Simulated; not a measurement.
## Si on Au(111): change of the work function

How does Si on the fcc site change the work function of Au(111) as the layer fills?

Program: an electronic-structure code. Level of theory: plane-wave DFT, PBE, built-in PAW. Results are calculated unless marked as measured.

## (1) The starting structure

The cell holds 4 atoms: 4 Au. Cell: a = 2.885 Å, b = 2.885 Å, c = 25.067 Å, α = 90.0°, β = 90.0°, γ = 60.0°. Vacuum lies along c.

## (2) The clean slab

The bare slab comes first, as the zero from which every change is counted. The two lowest layers are held at bulk places and the upper ones relax. The dipole correction removes the false field that a one-sided slab makes across the periodic vacuum, so each face gets a flat vacuum level of its own.

The input, input.yaml:

```yaml
crystal:
  lattice:
    - [2.8849956672, 0.0, 0.0]
    - [1.4424978336, 2.4984795376, 0.0]
    - [0.0, 0.0, 25.0667672949]
  atoms:
    - { symbol: Au, position: [0.0, 0.0, 0.3590411118] }
    - { symbol: Au, position: [0.3333333333, 0.3333333333, 0.4530137039] }
    - { symbol: Au, position: [0.6666666667, 0.6666666667, 0.5469862961] }
    - { symbol: Au, position: [0.0, 0.0, 0.6409588882] }
kpoints:
  mp_grid: { grid: [12, 12, 1] }
hamiltonian:
  xc: pbe
scf:
  occupations: { method: fermi_dirac, width: 0.1 }
  convergence: { dr2_threshold: 1.0e-08 }
efield:
  axis: 3
  dipole_correction: true
  ramp_position: 0.97
  ramp_width: 0.06
relax:
  f_tol: 0.02
  max_steps: 60
  constraints: [{ sites: [0, 1] }]
output:
  write_potential: true
  write_density: true
  volumetric_format: npy
```

On the command line:

```bash
$ dft run input.yaml --threads 4 --pin off --max-ram 16384MiB --backend cpu --events-out ev --progress --plain --runs-dir out
```

Numbers of over 12 decimals in the logs are rounded to 6 here.

Output:

```text
Engine: dft, aarch64-unknown-linux-gnu
Pseudopotentials: kind: paw
Pseudopotential: Au, paw, valence charge 19, recommended cutoff 420 eV (normal), Au.paw
Functional definition: PBE
  parameter kappa = 0.804
  parameter beta = 0.066725
  exchange = pbe_x(kappa = kappa, mu = beta*pi^2/3)
  correlation = pbe_c(beta = beta)
Crystal: 4 atoms, lattice volume = 180.684 Å³
Basis set: ecut = 420 eV, 3551 PW (Γ), exchange–correlation on 40×40×360 points (8 copies of the dense FFT grid, shifted against one another)
Bands: 46, of which v1, the nominal top of the filled ones, is band 38 counted from 1 (37 counted from 0)
Symmetry: 6 space group operations
k-points: 19 of 144 (time reversal used)
Non-local potential: Au, projectors of the file, l = 0: 3, l = 1: 2, l = 2: 2, l = 3: 1
PAW form: soft (Blöchl's): semilocal exchange-correlation on the pseudo side does not see the compensation charge
PAW one-centre angular grid: Au, 590 points (default); XC on 64 Gauss nodes
Initial density: superposition of atomic densities (neutral atoms: chi_scale 0, normalization atom), corrected by the library's trained network
Initial wavefunctions: pseudopotential atomic-orbital guess
Functional: x = pbe(κ = 0.804, μ = 0.219515), c = pbe(β = 0.066725)
SCF iter   1: F=—  HF=-52596.643584 eV  |F-HF|=—  |Δ(HF+E_count)|=         —  Δρ=2.65e-3  dr2=1.90e-1  ethr=1.77e-3  p=0.000 e·Å  D=2.37e-14 V/Å  ΔV_dip=-0.00 eV  dr2_dipole=3.35e-8  V_vac-E_F(+/−)=4.66/4.66 eV  ⟨swp⟩=8.5  Hψ=3805  notcnv=0  defer=13
efield: sawtooth ramp at fractional position 0.9700 (set: `efield.ramp_position`, or a place that a band, a saddle search or an elastic batch's reference lends), width 0.0600; the density the first Hamiltonian is built on has a dipole p = 0.000 e·Å; the dipole correction subtracts the counter field D = 2.37e-14 V/Å, which shifts the + side's vacuum level by -0.00 eV against the − side's; the planar-averaged density in the ramp window peaks in size at 8.1e-6 e/Å³
preconditioner: auto → LDOS  [metal: Δε(μ)=0.172 eV  Ē_g=9.110 eV  σ=0.100 eV  W_gap=0.38  n_scr=18 (ndim 8)  ℏωp=18.3 eV  f_vac=0.579  D(μ)=1.84/eV (n_scr^D=10)  β→1.0]
SCF iter   2: F=—  HF=-52596.644385 eV  |F-HF|=—  |Δ(HF+E_count)|=   8.01e-4  Δρ=2.54e-3  dr2=2.99e-2  ethr=2.50e-4  p=-0.000 e·Å  D=-4.26e-5 V/Å  ΔV_dip=0.00 eV  dr2_dipole=1.06e-8  V_vac-E_F(+/−)=5.15/5.15 eV  ⟨swp⟩=2.2  Hψ=1469  notcnv=0  defer=30
SCF iter   3: F=—  HF=-52596.638968 eV  |F-HF|=—  |Δ(HF+E_count)|=   5.42e-3  Δρ=5.04e-4  dr2=1.80e-3  ethr=3.94e-5  p=-0.000 e·Å  D=-1.46e-5 V/Å  ΔV_dip=0.00 eV  dr2_dipole=1.40e-8  V_vac-E_F(+/−)=5.06/5.05 eV  ⟨swp⟩=2.0  Hψ=1309  notcnv=0  defer=30
SCF iter   4: F=—  HF=-52596.638909 eV  |F-HF|=—  |Δ(HF+E_count)|=   5.84e-5  Δρ=2.39e-4  dr2=4.64e-4  ethr=2.37e-6  p=-0.000 e·Å  D=-5.95e-6 V/Å  ΔV_dip=0.00 eV  dr2_dipole=7.80e-11  V_vac-E_F(+/−)=5.08/5.08 eV  ⟨swp⟩=2.3  Hψ=1444  notcnv=0  defer=30
SCF iter   5: F=—  HF=-52596.638839 eV  |F-HF|=—  |Δ(HF+E_count)|=   7.03e-5  Δρ=6.27e-5  dr2=1.28e-5  ethr=6.10e-7  p=-0.000 e·Å  D=-2.82e-6 V/Å  ΔV_dip=0.00 eV  dr2_dipole=2.92e-11  V_vac-E_F(+/−)=5.09/5.09 eV  ⟨swp⟩=2.1  Hψ=1264  notcnv=0  defer=30
SCF iter   6: F=—  HF=-52596.638844 eV  |F-HF|=—  |Δ(HF+E_count)|=   5.10e-6  Δρ=1.93e-5  dr2=5.64e-7  ethr=1.69e-8  p=-0.000 e·Å  D=-1.44e-6 V/Å  ΔV_dip=0.00 eV  dr2_dipole=5.84e-11  V_vac-E_F(+/−)=5.09/5.09 eV  ⟨swp⟩=3.1  Hψ=1625  notcnv=0  defer=30
SCF iter   7: F=—  HF=-52596.638889 eV  |F-HF|=—  |Δ(HF+E_count)|=   4.47e-5  Δρ=6.30e-6  dr2=5.34e-8  ethr=7.43e-10  p=-0.000 e·Å  D=-6.30e-7 V/Å  ΔV_dip=0.00 eV  dr2_dipole=1.48e-11  V_vac-E_F(+/−)=5.09/5.09 eV  ⟨swp⟩=2.1  Hψ=1289  notcnv=0  defer=30
SCF iter   8: F=-52596.638889 eV  HF=-52596.638889 eV  |F-HF|=8.84e-9  |Δ(HF+E_count)|=   2.57e-7  Δρ=1.33e-6  dr2=2.77e-9  ethr=1.32e-11  p=-0.000 e·Å  D=-8.92e-8 V/Å  ΔV_dip=0.00 eV  dr2_dipole=6.00e-13  V_vac-E_F(+/−)=5.09/5.09 eV  ⟨swp⟩=10.5  Hψ=6252  notcnv=0
SCF 1 converged in 8 iterations: F = -52596.638889 eV  dr2 = 2.77e-9
  greatest PAW one-centre occupation: 1.000 electrons in one spin orbital (limit 2), on the Au atom at site 0 (counted from 0), in its partial waves of l = 0
relax step   1: F+E_penalty+E_count = -52596.63888925 eV  Δ(F+E_penalty+E_count) = +0.000e0 eV  max|allowed force component| = 4.529e-1 eV/Å  Δτ_max = 0.0000 Å  (8 SCF iters, accepted)
Initial density: handed on by an earlier stage of this run
Initial wavefunctions: those handed on with the density
iter 1 solved again at ethr=6.60e-5 eV; its pass at ethr=3.10e-3 eV (dr2=5.02e-2 eV) is discarded
SCF iter   1: F=—  HF=-52596.690389 eV  |F-HF|=—  |Δ(HF+E_count)|=         —  Δρ=5.26e-3  dr2=5.37e-2  ethr=6.60e-5  p=0.000 e·Å  D=2.11e-6 V/Å  ΔV_dip=-0.00 eV  dr2_dipole=6.16e-4  V_vac-E_F(+/−)=5.11/5.11 eV  ⟨swp⟩=2.0  Hψ=3735  notcnv=0  defer=19
efield: sawtooth ramp at fractional position 0.9700 (set: `efield.ramp_position`, or a place that a band, a saddle search or an elastic batch's reference lends), width 0.0600; the density the first Hamiltonian is built on has a dipole p = 0.000 e·Å; the dipole correction subtracts the counter field D = 2.11e-6 V/Å, which shifts the + side's vacuum level by -0.00 eV against the − side's; the planar-averaged density in the ramp window peaks in size at 1.2e-5 e/Å³
preconditioner: auto → LDOS  [metal: Δε(μ)=0.042 eV  Ē_g=9.104 eV  σ=0.100 eV  W_gap=0.10  n_scr=18 (ndim 8)  ℏωp=18.3 eV  f_vac=0.572  D(μ)=2.06/eV (n_scr^D=10)  β→1.0]
SCF iter   2: F=—  HF=-52596.694778 eV  |F-HF|=—  |Δ(HF+E_count)|=   4.39e-3  Δρ=3.93e-3  dr2=9.20e-2  ethr=6.60e-5  p=0.004 e·Å  D=3.99e-3 V/Å  ΔV_dip=-0.10 eV  dr2_dipole=1.25e-2  V_vac-E_F(+/−)=4.99/5.09 eV  ⟨swp⟩=2.4  Hψ=1486  notcnv=0  defer=19
SCF iter   3: F=—  HF=-52596.676926 eV  |F-HF|=—  |Δ(HF+E_count)|=   1.79e-2  Δρ=6.43e-4  dr2=3.08e-3  ethr=6.60e-5  p=-0.002 e·Å  D=-1.74e-3 V/Å  ΔV_dip=0.04 eV  dr2_dipole=9.43e-4  V_vac-E_F(+/−)=5.14/5.10 eV  ⟨swp⟩=2.1  Hψ=1442  notcnv=0  defer=19
SCF iter   4: F=—  HF=-52596.676902 eV  |F-HF|=—  |Δ(HF+E_count)|=   2.43e-5  Δρ=3.74e-4  dr2=7.20e-4  ethr=4.05e-6  p=-0.002 e·Å  D=-2.42e-3 V/Å  ΔV_dip=0.06 eV  dr2_dipole=5.96e-5  V_vac-E_F(+/−)=5.15/5.09 eV  ⟨swp⟩=2.1  Hψ=1311  notcnv=0  defer=22
SCF iter   5: F=—  HF=-52596.676753 eV  |F-HF|=—  |Δ(HF+E_count)|=   1.49e-4  Δρ=7.00e-5  dr2=3.56e-5  ethr=9.47e-7  p=-0.003 e·Å  D=-3.00e-3 V/Å  ΔV_dip=0.08 eV  dr2_dipole=5.36e-6  V_vac-E_F(+/−)=5.17/5.09 eV  ⟨swp⟩=2.1  Hψ=1300  notcnv=0  defer=22
[...]
efield: sawtooth ramp at fractional position 0.9700 (set: `efield.ramp_position`, or a place that a band, a saddle search or an elastic batch's reference lends), width 0.0600; the density the first Hamiltonian is built on has a dipole p = -0.003 e·Å; the dipole correction subtracts the counter field D = -2.99e-3 V/Å, which shifts the + side's vacuum level by +0.08 eV against the − side's; the planar-averaged density in the ramp window peaks in size at 1.1e-5 e/Å³
preconditioner: auto → LDOS  [metal: Δε(μ)=0.030 eV  Ē_g=9.090 eV  σ=0.100 eV  W_gap=0.07  n_scr=18 (ndim 8)  ℏωp=18.3 eV  f_vac=0.571  D(μ)=2.08/eV (n_scr^D=10)  β→1.0]
SCF iter   2: F=—  HF=-52596.680183 eV  |F-HF|=—  |Δ(HF+E_count)|=   3.19e-5  Δρ=1.03e-3  dr2=4.91e-3  ethr=7.51e-6  p=-0.001 e·Å  D=-1.07e-3 V/Å  ΔV_dip=0.03 eV  dr2_dipole=1.07e-3  V_vac-E_F(+/−)=5.12/5.09 eV  ⟨swp⟩=2.3  Hψ=1669  notcnv=0  defer=32
SCF iter   3: F=—  HF=-52596.679185 eV  |F-HF|=—  |Δ(HF+E_count)|=   9.98e-4  Δρ=1.75e-4  dr2=8.20e-5  ethr=6.46e-6  p=-0.003 e·Å  D=-2.60e-3 V/Å  ΔV_dip=0.07 eV  dr2_dipole=9.63e-6  V_vac-E_F(+/−)=5.16/5.09 eV  ⟨swp⟩=2.0  Hψ=1319  notcnv=0  defer=32
SCF iter   4: F=—  HF=-52596.679167 eV  |F-HF|=—  |Δ(HF+E_count)|=   1.78e-5  Δρ=6.40e-5  dr2=1.93e-5  ethr=1.08e-7  p=-0.003 e·Å  D=-2.59e-3 V/Å  ΔV_dip=0.06 eV  dr2_dipole=7.14e-6  V_vac-E_F(+/−)=5.15/5.09 eV  ⟨swp⟩=3.1  Hψ=1610  notcnv=0  defer=32
SCF iter   5: F=—  HF=-52596.679194 eV  |F-HF|=—  |Δ(HF+E_count)|=   2.68e-5  Δρ=3.22e-5  dr2=5.78e-6  ethr=2.54e-8  p=-0.003 e·Å  D=-2.71e-3 V/Å  ΔV_dip=0.07 eV  dr2_dipole=1.92e-6  V_vac-E_F(+/−)=5.16/5.09 eV  ⟨swp⟩=2.3  Hψ=1097  notcnv=0  defer=32
SCF iter   6: F=—  HF=-52596.679242 eV  |F-HF|=—  |Δ(HF+E_count)|=   4.82e-5  Δρ=7.79e-6  dr2=3.31e-7  ethr=7.61e-9  p=-0.003 e·Å  D=-2.76e-3 V/Å  ΔV_dip=0.07 eV  dr2_dipole=1.31e-7  V_vac-E_F(+/−)=5.16/5.09 eV  ⟨swp⟩=2.6  Hψ=1366  notcnv=0  defer=32
SCF iter   7: F=-52596.679242 eV  HF=-52596.679242 eV  |F-HF|=2.74e-8  |Δ(HF+E_count)|=   1.23e-9  Δρ=2.02e-6  dr2=8.87e-9  ethr=1.32e-11  p=-0.003 e·Å  D=-2.78e-3 V/Å  ΔV_dip=0.07 eV  dr2_dipole=7.36e-10  V_vac-E_F(+/−)=5.16/5.09 eV  ⟨swp⟩=8.9  Hψ=6680  notcnv=0
SCF 3 converged in 7 iterations: F = -52596.679242 eV  dr2 = 8.87e-9
relax step   3: F+E_penalty+E_count = -52596.67924179 eV  Δ(F+E_penalty+E_count) = -2.442e-3 eV  max|allowed force component| = 3.338e-2 eV/Å  Δτ_max = 0.0445 Å  (7 SCF iters, accepted)
SCF iter   1: F=—  HF=-52596.679325 eV  |F-HF|=—  |Δ(HF+E_count)|=         —  Δρ=2.15e-4  dr2=1.30e-4  ethr=1.62e-6  p=-0.003 e·Å  D=-2.78e-3 V/Å  ΔV_dip=0.07 eV  dr2_dipole=2.24e-5  V_vac-E_F(+/−)=5.16/5.09 eV  ⟨swp⟩=3.0  Hψ=1833  notcnv=0  defer=33
efield: sawtooth ramp at fractional position 0.9700 (set: `efield.ramp_position`, or a place that a band, a saddle search or an elastic batch's reference lends), width 0.0600; the density the first Hamiltonian is built on has a dipole p = -0.003 e·Å; the dipole correction subtracts the counter field D = -2.78e-3 V/Å, which shifts the + side's vacuum level by +0.07 eV against the − side's; the planar-averaged density in the ramp window peaks in size at 1.2e-5 e/Å³
preconditioner: auto → LDOS  [metal: Δε(μ)=0.025 eV  Ē_g=9.092 eV  σ=0.100 eV  W_gap=0.06  n_scr=18 (ndim 8)  ℏωp=18.3 eV  f_vac=0.571  D(μ)=2.08/eV (n_scr^D=10)  β→1.0]
SCF iter   2: F=—  HF=-52596.679299 eV  |F-HF|=—  |Δ(HF+E_count)|=   2.61e-5  Δρ=1.39e-4  dr2=8.08e-5  ethr=1.71e-7  p=-0.003 e·Å  D=-3.01e-3 V/Å  ΔV_dip=0.08 eV  dr2_dipole=1.09e-5  V_vac-E_F(+/−)=5.17/5.09 eV  ⟨swp⟩=2.6  Hψ=1757  notcnv=0  defer=33
SCF iter   3: F=—  HF=-52596.679293 eV  |F-HF|=—  |Δ(HF+E_count)|=   5.89e-6  Δρ=2.59e-5  dr2=1.41e-6  ethr=1.06e-7  p=-0.003 e·Å  D=-2.83e-3 V/Å  ΔV_dip=0.07 eV  dr2_dipole=1.27e-7  V_vac-E_F(+/−)=5.16/5.09 eV  ⟨swp⟩=2.0  Hψ=1266  notcnv=0  defer=33
SCF iter   4: F=—  HF=-52596.679345 eV  |F-HF|=—  |Δ(HF+E_count)|=   5.24e-5  Δρ=7.47e-6  dr2=1.30e-7  ethr=1.86e-9  p=-0.003 e·Å  D=-2.85e-3 V/Å  ΔV_dip=0.07 eV  dr2_dipole=3.26e-9  V_vac-E_F(+/−)=5.16/5.09 eV  ⟨swp⟩=2.8  Hψ=1607  notcnv=0  defer=33
SCF iter   5: F=-52596.679345 eV  HF=-52596.679345 eV  |F-HF|=1.63e-8  |Δ(HF+E_count)|=   1.80e-9  Δρ=1.58e-6  dr2=5.83e-9  ethr=1.32e-11  p=-0.003 e·Å  D=-2.84e-3 V/Å  ΔV_dip=0.07 eV  dr2_dipole=1.44e-10  V_vac-E_F(+/−)=5.16/5.09 eV  ⟨swp⟩=8.5  Hψ=6508  notcnv=0
SCF 4 converged in 5 iterations: F = -52596.679345 eV  dr2 = 5.83e-9
relax step   4: F+E_penalty+E_count = -52596.67934504 eV  Δ(F+E_penalty+E_count) = -1.032e-4 eV  max|allowed force component| = 3.321e-4 eV/Å  Δτ_max = 0.0072 Å  (5 SCF iters, accepted)
NSCF: frozen V_eff on 19 k-points
the band table was solved once a step of the walk had ended and its energy, with any forces and stress, was formed, with the checks that follow a solve (4848 applications of the Hamiltonian). They found nothing against the state; the energy, forces and stress were not computed again (output.eigenvalues in the input reference)
WARN: The input density's exchange-correlation potential varies sharply where the density is thin. Do not read a vacuum level from v_tot or v_xc, or from such a field of the output density. On a cell that repeats whose density bears no net charge and no dipole along the vacuum's axis use v_es (v_loc + v_h of the components); under efield.dipole_correction with no amplitude use v_es + v_field, which holds any external [...]
SCF converged after 5 iterations
Free energy (F): -52596.679345 eV
Harris-Foulkes:  -52596.679345 eV  (|F-HF|=1.63e-8)
Internal energy: -52596.616976 eV  (E = F + TS)
E sigma→0 (E₀):  -52596.648161 eV
Entropy (-TS):   -0.062369 eV (-15.592 meV/atom)
Fermi energy:    4.576791 eV
Dipole field:    D = -0.002861 V/Å  (p = -0.002856 e·Å, saw-weighted, corrected)
Work function:   Φ+ = 5.1611 eV   Φ− = 5.0894 eV
Levels:          The Fermi level and band energies are counted from a zero that moves with the ramp; work functions are not
--- Per-component energies (eV) ---
  E_band       = -2028.269013
  E_kinetic    = 2417.174752
  E_local      = -123812.545826  (includes V_loc(G=0)·N_el)
  E_nonlocal   = 297.482365
  E_hartree    = 60807.441548
  E_xc         = -909.996381
  E_vxc        = -1098.008811  (∫ρ·V_xc dr)
  E_paw        = -38827.364877  (= ΣΔE_a)
  E_vpaw       = -1447.265217  (= ΣTr[D̂ρ^β])
  E_aug_tail   = 0.005791  (compensation charges beyond the density's cutoff)
  E_efield     = 0.000004  (sawtooth field / dipole correction)
  E_vefield    = 0.016680  (∫n·V_field dr)
  E_ewald      = 47431.185648
  E_smearing   = -0.062369  (= −TS)
  E_closure    = 0.000000  (closes the sum)
  Σ components = -52596.679345   (vs F -52596.679345, Δ=0.00e0)
--- Forces (eV/Å), atoms counted from 1 ---
  atom   1  Au    -0.00000000     0.00000000    -0.46100368
  atom   2  Au     0.00000000    -0.00000000     0.46099689
  atom   3  Au     0.00000000    -0.00000000    -0.00028474
  atom   4  Au     0.00000000    -0.00000000     0.00033215
  max |Σ_I F_I| component: 4.06e-5 eV/Å
--- Band table (eV; the first three rows and the last of 19) ---
  k-point 0: bands = [... 34 lower, 1.7691, 2.2535, 2.2535, 2.5120, 2.5120, 3.2454, 4.5875, 8.8871, ... 4 higher]
  k-point 1: bands = [... 34 lower, 1.7913, 1.9875, 2.2470, 2.3346, 2.5176, 3.6533, 5.1813, 8.9999, ... 4 higher]
  k-point 2: bands = [... 34 lower, 1.7371, 1.7451, 2.2250, 2.5297, 2.6213, 4.3338, 6.3960, 9.3547, ... 4 higher]
  k-point 18: bands = [... 34 lower, 2.3516, 2.3787, 7.4935, 7.5162, 7.5524, 8.1112, 9.4211, 9.4522, ... 4 higher]
--- Relaxed structure (4 steps of the walk, 4 accepted, 0 SCFs on fresh bases) ---
  F+E_penalty+E_count = -52596.67934504 eV   max|allowed force component| = 3.321e-4 eV/Å
  atoms:
    - { symbol: Au, position: [0.0, 0.0, 0.359041] }
    - { symbol: Au, position: [0.333333, 0.333333, 0.453014] }
    - { symbol: Au, position: [0.666667, 0.666667, 0.550234] }
    - { symbol: Au, position: [1.4451660324752276e-17, 0, 0.649948] }
```

Run time: 14 s. Hardware: 4 threads of Arm Neoverse V1, shared host; peak memory 0.51 GiB.

Step by step:

```csv
step,energy less that of the first step (eV),largest force component (eV/Å)
1,0.0000,0.4529
2,-0.0379,0.1601
3,-0.0404,0.0334
4,-0.0405,0.0003
```

Forces are held to the 6 operations that the run works with; a distortion that breaks them can't arise in this run.

The atoms that moved most (Å):

```csv
atom,dx,dy,dz,length
Au4,0.000,0.000,0.225,0.225
Au3,0.000,0.000,0.081,0.081
```

Numbers from this step:

- energy at zero smearing: -52596.6482 eV
- work function, upper face: 5.161 eV
- work function, lower face: 5.089 eV
- dipole along the normal: -0.002856 e·Å
- step between the vacuum levels: 0.07171 eV

Running mean over 2.356 Å of the planar mean; the ramp of the sawtooth is left out. Electron's electrostatic potential energy less the Fermi level against z:

z (Å), electron's electrostatic potential energy less the Fermi level (eV) and a bar from the least value:
```
      3.5       5.09 ##############################
      4.0       5.09 ##############################
      4.5       5.09 ##############################
      5.0       5.09 ##############################
      5.5       5.07 ##############################
      6.0       5.03 ##############################
      6.5       4.84 #############################
      7.0       4.02 ############################
      7.5       1.06 #####################
      8.0      -3.47 ###########
      8.5      -7.10 ####
      9.0      -8.30 #
      9.5      -8.57 
     10.0      -8.66 
     10.5      -8.70 
     11.0      -8.73 
     11.5      -8.66 
     12.0      -8.28 #
     12.5      -8.00 ##
     13.0      -8.13 #
     13.5      -8.52 
     14.0      -8.47 #
     14.5      -7.78 ##
     15.0      -7.31 ###
     15.5      -7.54 ###
     16.0      -8.13 #
     16.5      -7.87 ##
     17.0      -5.77 ######
     17.5      -1.46 ################
     18.0       2.69 #########################
     18.5       4.60 #############################
     19.0       5.02 ##############################
     19.5       5.13 ##############################
     20.0       5.15 ##############################
     20.5       5.16 ##############################
     21.0       5.16 ##############################
     21.5       5.16 ##############################
     22.0       5.16 ##############################
```

The relaxation took 4 steps and lowered the energy by 0.040 eV; the largest force on the free atoms ends at 3.3e-4 eV/Å.

The work function of the upper face is 5.16 eV.

(Continued in part 2 of 4.)

[Logs are printed without paths, hosts, clocks, repeated set-up lines and the standing remarks that a program may print on its own settings, such as how far it seeks lower states.]

[Hosts, paths, dates, database ids (printed as entryN), source tags and the programs' standing remarks are cut or masked in the printed files.]

[Maps of the electrostatic potential energy from the program leave out the sawtooth potential of an applied field or a dipole correction, so their vacuum need not be flat; planar profiles and work functions include it.]
